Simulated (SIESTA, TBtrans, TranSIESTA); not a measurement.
# Green-function transport: In chain with one bond drawn out by 0.3 Å, first of a series

Aim: the trend of the conductance over a series that starts from In chain with one bond drawn out by 0.3 Å. The current runs along the third cell vector; the first and last atoms are layers of the leads.

Calculated with SIESTA 5.4.2, TranSIESTA 5.4.2 and TBtrans 5.4.2; PBE, numerical atomic orbitals (DZP), PseudoDojo norm-conserving files converted to PSML; Green functions with half-infinite leads, in the first sound run; inputs show where later runs differ.

## Step 1: Set-up

The cell holds 10 atoms: 10 In. Its edges and angles: a = 9.000 Å, b = 9.000 Å, c = 29.800 Å, α = 90.0°, β = 90.0°, γ = 90.0°. Regions: left electrode layer, 3 atoms (3 In); scattering region, 4 atoms (4 In); right electrode layer, 3 atoms (3 In). Vacuum lies along a and b. The structure's axis is c.

As a file:

```
In
1.0
     9.00000    0.00000    0.00000
     0.00000    9.00000    0.00000
     0.00000    0.00000   29.80000
In
10
Direct
  0.50000 0.50000 0.04950
  0.50000 0.50000 0.14849
  0.50000 0.50000 0.24748
  0.50000 0.50000 0.34648
  0.50000 0.50000 0.44547
  0.50000 0.50000 0.55453
  0.50000 0.50000 0.65352
  0.50000 0.50000 0.75252
  0.50000 0.50000 0.85151
  0.50000 0.50000 0.95050
```

## Step 2: The electrode

First the electrode alone: a periodic run of one principal layer, saved for the self-energies. Its Fermi level is the reference for all that follows.

ELEC.fdf

```
SystemLabel ELEC
NumberOfAtoms 3
NumberOfSpecies 1
%block ChemicalSpeciesLabel
  1 49 In
%endblock ChemicalSpeciesLabel
LatticeConstant 1.0 Ang
%block LatticeVectors
  9.000000 0.000000 0.000000
  0.000000 9.000000 0.000000
  0.000000 0.000000 8.850000
%endblock LatticeVectors
AtomicCoordinatesFormat Ang
%block AtomicCoordinatesAndAtomicSpecies
  4.500000 4.500000 1.475000 1
  4.500000 4.500000 4.425000 1
  4.500000 4.500000 7.375000 1
%endblock AtomicCoordinatesAndAtomicSpecies
XC.Functional GGA
XC.Authors PBE
PAO.BasisSize DZP
PAO.EnergyShift 0.01 Ry
PAO.SplitNorm 0.15
Mesh.Cutoff 250 Ry
ElectronicTemperature 300 K
Spin non-polarized
MaxSCFIterations 200
SCF.MustConverge true
SCF.DM.Tolerance 0.0001
SCF.H.Tolerance 0.001 eV
SCF.Mixer.Method Pulay
SCF.Mixer.Weight 0.1
SCF.Mixer.History 10
WriteMullikenPop 1
%block kgrid.MonkhorstPack
  1 0 0 0.0
  0 1 0 0.0
  0 0 34 0.0
%endblock kgrid.MonkhorstPack
Diag.ParallelOverK true
TS.HS.Save true
TS.DE.Save true
```

Run with:

```sh
> OMP_NUM_THREADS=1 mpirun -n 4 siesta ELEC.fdf > s0.lead.out
```

The log of the run:

```text
[set-up: chosen lines alone; mixer, timer, moment and ruler lines and repeats of a warning are left out throughout]
                           *  WELCOME TO SIESTA  *
reinit: Reading from file ELEC.fdf
reinit: System Label: ELEC
Semicore shell(s) with 10 electrons included in the valence for In
%block PAO.Basis                 # Define Basis set
# WARNING: This information might be incomplete!
In                    4                    # Species label, number of l-shells
 n=5   0   2                         # n, l, Nzeta
   6.130      4.466
   1.000      1.000
 n=5   1   2                         # n, l, Nzeta
   8.345      6.217
   1.000      1.000
 n=4   2   1                         # n, l, Nzeta
   3.597
   1.000
 n=5   2   1                         # n, l, Nzeta
   8.345
   1.000
%endblock PAO.Basis
siesta: System type = chain
initatomlists: Number of atoms, orbitals, and projectors:      3    54    54
redata: Spin configuration                          = none
redata: Mesh Cutoff                                 =   250.0000 Ry
redata: Max. number of SCF Iter                     =      200
Total number of electrons:    39.000000
siesta: k-grid: Number of k-points = 18
Attempting to read DM from file... Failed...
InitMesh: MESH = 90 x 90 x 90 = 729000
InitMesh: Mesh cutoff (required, used) =   250.000   276.377 Ry
[...]
iscf     Eharris(eV)        E_KS(eV)     FreeEng(eV)     dDmax    Ef(eV) dHmax(eV)
   scf:    1    -5420.057316    -5417.479742    -5417.495889  1.005321 -2.890568  2.752802
   scf:    2    -5417.592046    -5417.536656    -5417.553728  0.013299 -2.950354  2.347278
   scf:    3    -5417.794392    -5417.682899    -5417.699506  0.066799 -3.266799  0.216751
   scf:    4    -5417.681399    -5417.682838    -5417.699871  0.013724 -3.313941  0.290485
   scf:    5    -5417.687239    -5417.685284    -5417.701737  0.008960 -3.247076  0.004113
   scf:    6    -5417.685169    -5417.685230    -5417.701706  0.001023 -3.253702  0.038081
   scf:    7    -5417.685343    -5417.685291    -5417.701737  0.001127 -3.246104  0.000205
   scf:    8    -5417.685290    -5417.685290    -5417.701737  0.000012 -3.246141  0.000552
SCF Convergence by DM+H criterion
max |DM_out - DM_in|         :     0.0000121454
max |H_out - H_in|      (eV) :     0.0005522035
SCF cycle converged after 8 iterations
[...]
siesta: E_KS(eV) =            -5417.6853
[...]
Max    0.000000    constrained
[...]
siesta: Final energy (eV):
siesta:  Band Struct. =    -589.608683
siesta:       Kinetic =    3422.247604
siesta:       Hartree =    3425.151926
siesta:         Edftu =       0.000000
siesta:       Eso     =       0.000000
siesta:    Ext. field =       0.000000
siesta:         Exch. =   -1536.921609
siesta:         Corr. =     -95.697169
siesta:     Bulk bias =       0.000000
siesta:   Exch.-corr. =   -1632.618778
siesta:  Ion-electron =   -9922.664738
siesta:       Ion-ion =    -709.801305
siesta:       Ekinion =       0.000000
siesta: D3 dispersion =       0.000000
siesta:         Total =   -5417.685290
siesta:         Fermi =      -3.246141
[...]
WARNING: BASIS_ENTHALPY and BASIS_HARRIS_ENTHALPY files are deprecated. They will be removed in future releases.
[...]
Mulliken Atomic Populations:
Atom #   charge [q] valence [e]  Species
     1     0.000000   13.000000  In
     2     0.000000   13.000000  In
     3    -0.000000   13.000000  In
--------------------
 Total     0.000000
[...]
Job completed
Job completed
```

The job ended after 3.8 s (4 MPI ranks of Arm Neoverse V1, shared host; peak memory 0.74 GiB).

This step gave:

```yaml
free_energy: -5417.7017 eV
fermi_energy: -3.246 eV
orbitals: 54
largest_coupling_past_the_next_principal_layer: 0 eV
```

SIESTA lists orbital radii in bohr. The longest on the lead's atoms, 8.35 bohr, is 4.42 Å, so two such orbitals overlap up to 8.83 Å; the nearest atoms of layers two apart are 11.80 Å apart. The projectors of the pseudopotentials let the Hamiltonian reach a little farther than the overlap.

The open system couples each principal layer to its neighbours alone. The stored Hamiltonian has no element past the next layer.

## Step 3: Self-consistent junction, 0 V, case stretch 0.3 Å

This step: PBE, numerical atomic orbitals (DZP), PseudoDojo norm-conserving files converted to PSML; open system by non-equilibrium Green functions (TranSIESTA 5.4.2).

The scattering region is made self-consistent with the leads attached; the density comes from a contour in the complex plane, and the charge is free to flow in or out.

DEV.fdf

```
SystemLabel DEV
NumberOfAtoms 10
NumberOfSpecies 1
%block ChemicalSpeciesLabel
  1 49 In
%endblock ChemicalSpeciesLabel
LatticeConstant 1.0 Ang
%block LatticeVectors
  9.000000 0.000000 0.000000
  0.000000 9.000000 0.000000
  0.000000 0.000000 29.800000
%endblock LatticeVectors
AtomicCoordinatesFormat Ang
%block AtomicCoordinatesAndAtomicSpecies
  4.500000 4.500000 1.475000 1
  4.500000 4.500000 4.425000 1
  4.500000 4.500000 7.375000 1
  4.500000 4.500000 10.325000 1
  4.500000 4.500000 13.275000 1
  4.500000 4.500000 16.525000 1
  4.500000 4.500000 19.475000 1
  4.500000 4.500000 22.425000 1
  4.500000 4.500000 25.375000 1
  4.500000 4.500000 28.325000 1
%endblock AtomicCoordinatesAndAtomicSpecies
XC.Functional GGA
XC.Authors PBE
PAO.BasisSize DZP
PAO.EnergyShift 0.01 Ry
PAO.SplitNorm 0.15
Mesh.Cutoff 250 Ry
ElectronicTemperature 300 K
Spin non-polarized
MaxSCFIterations 200
SCF.MustConverge true
SCF.DM.Tolerance 0.002
SCF.H.Tolerance 0.03 eV
TS.SCF.DM.Tolerance 0.0001
TS.SCF.H.Tolerance 2.205e-04 Ry
SCF.Mixer.Method Pulay
SCF.Mixer.Weight 0.1
SCF.Mixer.History 10
WriteMullikenPop 1
%block kgrid.MonkhorstPack
  1 0 0 0.0
  0 1 0 0.0
  0 0 6 0.0
%endblock kgrid.MonkhorstPack
%block TS.Elecs
  Left
  Right
%endblock TS.Elecs
%block TS.Elec.Left
  HS ELEC.TSHS
  DM-init bulk
  chemical-potential Left
  semi-inf-direction -A3
  electrode-position 1
  bulk true
  Eta 0.0001 eV
  Out-of-core true
  tbt.Out-of-core false
%endblock TS.Elec.Left
%block TS.Elec.Right
  HS ELEC.TSHS
  DM-init bulk
  chemical-potential Right
  semi-inf-direction +A3
  electrode-position end -1
  bulk true
  Eta 0.0001 eV
  Out-of-core true
  tbt.Out-of-core false
%endblock TS.Elec.Right
%block TS.ChemPots
  Left
  Right
%endblock TS.ChemPots
%block TS.ChemPot.Left
  mu V/2
  contour.eq
    begin
      C-Left
      T-Left
    end
%endblock TS.ChemPot.Left
%block TS.Contour.C-Left
  part circle
  from -40.0 eV + V/2 to -10 kT + V/2
  points 25
  method g-legendre
%endblock TS.Contour.C-Left
%block TS.Contour.T-Left
  part tail
  from prev to inf
  points 10
  method g-fermi
%endblock TS.Contour.T-Left
%block TS.ChemPot.Right
  mu -V/2
  contour.eq
    begin
      C-Right
      T-Right
    end
%endblock TS.ChemPot.Right
%block TS.Contour.C-Right
  part circle
  from -40.0 eV - V/2 to -10 kT - V/2
  points 25
  method g-legendre
%endblock TS.Contour.C-Right
%block TS.Contour.T-Right
  part tail
  from prev to inf
  points 10
  method g-fermi
%endblock TS.Contour.T-Right
TS.Elecs.Neglect.Principal true
TS.Contours.Eq.Pole 2.5 eV
%block TS.Contours.nEq
  neq
%endblock TS.Contours.nEq
%block TS.Contour.nEq.neq
  part line
  from -|V|/2 - 5 kT to |V|/2 + 5 kT
  delta 0.02 eV
  method mid-rule
%endblock TS.Contour.nEq.neq
SaveElectrostaticPotential true
DM.UseSaveDM true
SolutionMethod transiesta
TS.Voltage 0 eV
TS.SCF.dQ.Converge false
TS.Contours.nEq.Eta 0.005 eV
```

Run with:

```sh
> OMP_NUM_THREADS=1 mpirun -n 4 siesta DEV.fdf > s0.scf0.out
```

The log of the run:

```text
[set-up: chosen lines alone; mixer, timer, moment and ruler lines and repeats of a warning are left out throughout]
                           *  WELCOME TO SIESTA  *
reinit: Reading from file DEV.fdf
reinit: System Label: DEV
Semicore shell(s) with 10 electrons included in the valence for In
# WARNING: This information might be incomplete!
siesta: System type = chain
initatomlists: Number of atoms, orbitals, and projectors:     10   180   180
redata: Spin configuration                          = none
redata: Mesh Cutoff                                 =   250.0000 Ry
redata: Max. number of SCF Iter                     =      200
Total number of electrons:   130.000000
siesta: k-grid: Number of k-points = 4
ts: Voltage                                         =    0.0000 Volts
ts: Electronic temperature                          =  300.000000 K
ts: Solution method                                 =    BTD
ts:           >> Electrodes <<
ts: >> Left
ts:   Semi-infinite direction for electrode         = negative wrt. E3
ts:   Chemical shift                                =    0.000000 eV
ts:   Electronic temperature                        =  300.000000 K
ts:   Bulk H, S in electrode region                 =    T
ts: >> Right
ts:   Semi-infinite direction for electrode         = positive wrt. E3
ts:   Chemical shift                                =    0.000000 eV
ts:   Electronic temperature                        =  300.000000 K
ts:   Bulk H, S in electrode region                 =    T
ts:            >> Residual contour <<
ts:    Number of poles                              =   16
ts:          >> Equilibrium contour <<
 Left principal cell is perfect!
 Right principal cell is perfect!
Attempting to read DM, EDM from TSDE file... Failed...
Attempting to read DM from file... Failed...
transiesta: Initialization run using siesta
InitMesh: MESH = 90 x 90 x 288 = 2332800
InitMesh: Mesh cutoff (required, used) =   250.000   258.139 Ry
[...]
iscf     Eharris(eV)        E_KS(eV)     FreeEng(eV)     dDmax    Ef(eV) dHmax(eV)
   scf:    1   -18064.140352   -18057.196686   -18057.256707  1.008960 -2.880313  7.932516
   scf:    2   -18002.320310   -18041.976227   -18042.035805  0.260533 -3.092346 20.248864
   scf:    3   -18049.094710   -18057.526124   -18057.584783  0.226386 -2.904667  6.880001
   scf:    4   -18057.224049   -18057.404147   -18057.462532  0.021134 -2.924464  7.651187
   scf:    5   -18058.819315   -18058.822951   -18058.879491  0.086741 -3.310525  0.861767
   scf:    6   -18058.826819   -18058.863828   -18058.920689  0.025873 -3.341458  0.252144
   scf:    7   -18058.872898   -18058.871469   -18058.928455  0.005001 -3.343391  0.140849
   scf:    8   -18058.848306   -18058.864689   -18058.921311  0.006367 -3.326507  0.487982
   scf:    9   -18058.872032   -18058.873073   -18058.929567  0.007524 -3.328309  0.056026
   scf:   10   -18058.873089   -18058.873090   -18058.929583  0.000293 -3.328400  0.057106
   scf:   11   -18058.873018   -18058.873148   -18058.929654  0.000738 -3.328266  0.020710
SCF Convergence by DM+H criterion
max |DM_out - DM_in|         :     0.0007378857
max |H_out - H_in|      (eV) :     0.0207102969
SCF cycle converged after 11 iterations
[...]
*  WELCOME TO TRANSIESTA  *
[...]
transiesta: Initializing bulk DM in electrodes.
[...]
transiesta: Charge distribution, target =    130.00000
Total charge                  [Q]  :    129.99800
Device                        [D]  :     51.15165
Left                          [E1] :    38.15979
Left                 / device [C1] :     0.84328
Right                         [E2] :    38.15979
Right                / device [C2] :     0.84328
Other                         [O]  :      0.84021
Excess charge                [dQ]  : -2.00473E-03
ts-q:         D        E1        C1        E2        C2         dQ
ts-q:    51.386    38.160     0.859    38.160     0.859  0.264E+00
[...]
iscf     Eharris(eV)        E_KS(eV)     FreeEng(eV)     dDmax    Ef(eV) dHmax(eV)
ts-scf:    1   -22482.752393   -22482.221023   -22482.221023  0.019210 -3.328266  1.480493
ts-q:    49.817    38.160     0.716    38.160     0.719 -0.159E+01
ts-scf:    2   -22452.659848   -22472.433549   -22472.433549  0.134039 -3.328266  8.647808
ts-q:    51.156    38.160     0.845    38.160     0.846  0.691E-02
ts-scf:    3   -22487.871071   -22481.369493   -22481.369493  0.113862 -3.328266  0.092704
ts-q:    51.155    38.160     0.846    38.160     0.844  0.473E-02
ts-scf:    4   -22481.342373   -22481.356180   -22481.356180  0.001546 -3.328266  0.090612
ts-q:    51.154    38.160     0.844    38.160     0.845  0.260E-02
ts-scf:    5   -22481.347804   -22481.352265   -22481.352265  0.001606 -3.328266  0.067935
ts-q:    51.147    38.160     0.845    38.160     0.845 -0.255E-02
ts-scf:    6   -22481.362863   -22481.357959   -22481.357959  0.002598 -3.328266  0.012917
ts-q:    51.164    38.160     0.848    38.160     0.848  0.207E-01
ts-scf:    7   -22481.581794   -22481.469158   -22481.469158  0.002314 -3.328266  0.090094
ts-q:    51.149    38.160     0.845    38.160     0.845 -0.821E-03
ts-scf:    8   -22481.254259   -22481.363186   -22481.363186  0.002316 -3.328266  0.011515
ts-q:    51.147    38.160     0.845    38.160     0.845 -0.299E-02
ts-scf:    9   -22481.339333   -22481.351393   -22481.351393  0.000335 -3.328266  0.021207
ts-q:    51.150    38.160     0.846    38.160     0.846  0.132E-02
ts-scf:   10   -22481.398049   -22481.374484   -22481.374484  0.000536 -3.328266  0.004466
ts-q:    51.151    38.160     0.846    38.160     0.846  0.165E-02
ts-scf:   11   -22481.374496   -22481.374472   -22481.374472  0.000124 -3.328266  0.002043
ts-q:    51.150    38.160     0.846    38.160     0.846  0.131E-02
ts-scf:   12   -22481.372476   -22481.373493   -22481.373493  0.000047 -3.328266  0.000688
SCF Convergence by DM+H criterion
max |DM_out - DM_in|         :     0.0000472901
max |H_out - H_in|      (eV) :     0.0006875225
     Q(TS) - Q(dev)          :     0.0013130943
SCF cycle converged after 12 iterations
[...]
siesta: E_KS(eV) =           -18058.8035
[...]
Max    0.393630    constrained
[...]
Max    0.393630    constrained
[...]
transiesta: Charge distribution, target =    130.00000
Total charge                  [Q]  :    130.00131
Device                        [D]  :     51.15028
Left                          [E1] :    38.15979
Left                 / device [C1] :     0.84562
Right                         [E2] :    38.15979
Right                / device [C2] :     0.84562
Other                         [O]  :      0.84021
Excess charge                [dQ]  :  1.31309E-03
[...]
siesta: Final energy (eV):
siesta:  Band Struct. =   -1977.413016
siesta:       Kinetic =   11407.974494
siesta:       Hartree =   11357.548765
siesta:         Edftu =       0.000000
siesta:       Eso     =       0.000000
siesta:    Ext. field =       0.000000
siesta:         Exch. =   -5122.904857
siesta:         Corr. =    -318.874643
siesta:     Bulk bias =       0.000000
siesta:   Exch.-corr. =   -5441.779500
siesta:  Ion-electron =  -32969.273722
siesta:       Ion-ion =   -2413.273503
siesta:       Ekinion =       0.000000
siesta: D3 dispersion =       0.000000
siesta:         Total =  -18058.803466
ts:         E-dN  =       0.000000
ts:     Band Stru =    -799.009842
ts:       Kinetic =    4566.117547
ts:      Ion-elec =  -30549.986801
ts:         Total =  -22481.373493
siesta:         Fermi =      -3.328266
siesta: Atomic forces (eV/Ang):
siesta:      1    0.000000    0.000000   -0.002569
siesta:      2   -0.000000    0.000000    0.004657
siesta:      3   -0.000000   -0.000000   -0.039291
siesta:      4    0.000000   -0.000000   -0.150111
siesta:      5    0.000000   -0.000000    0.393630
siesta:      6   -0.000000    0.000000   -0.393600
siesta:      7   -0.000000   -0.000000    0.150118
siesta:      8    0.000000    0.000000    0.039281
siesta:      9   -0.000000   -0.000000   -0.004671
siesta:     10    0.000000    0.000000    0.002557
siesta: ----------------------------------------
siesta:    Tot   -0.000000   -0.000000    0.000000
[...]
WARNING: BASIS_ENTHALPY and BASIS_HARRIS_ENTHALPY files are deprecated. They will be removed in future releases.
[...]
Mulliken Atomic Populations:
Atom #   charge [q] valence [e]  Species
     1     0.000000   13.000000  In
     2    -0.000068   13.000068  In
     3    -0.002638   13.002638  In
     4    -0.006346   13.006346  In
     5     0.008392   12.991608  In
     6     0.008394   12.991606  In
     7    -0.006341   13.006341  In
     8    -0.002637   13.002637  In
     9    -0.000068   13.000068  In
    10    -0.000000   13.000000  In
--------------------
 Total    -0.001313
[...]
dhscf: Vacuum level (max, mean) =   -0.019832   -0.054061 eV
[...]
Job completed
Job completed
```

The job ended after 22 s (4 MPI ranks; peak memory 1.1 GiB).

This step gave:

| Quantity | Value |
| --- | --- |
| orbitals | 180 |
| excess charge of the open region | 0.00131 e |

The open region is not held to a fixed charge; it ends 0.0013 electron over neutrality, which is small.

(Part 1 of 5 ends here.)

[Logs are printed without paths, hosts, clocks, repeated set-up lines and the standing remarks that a program may print on its own settings, such as how far it seeks lower states.]

[Hosts, paths, dates, database ids (printed as entryN), source tags and the programs' standing remarks are cut or masked in the printed files.]

[The hand estimate by Mott's formula is printed only where it lies within 25 % of the full integral.]
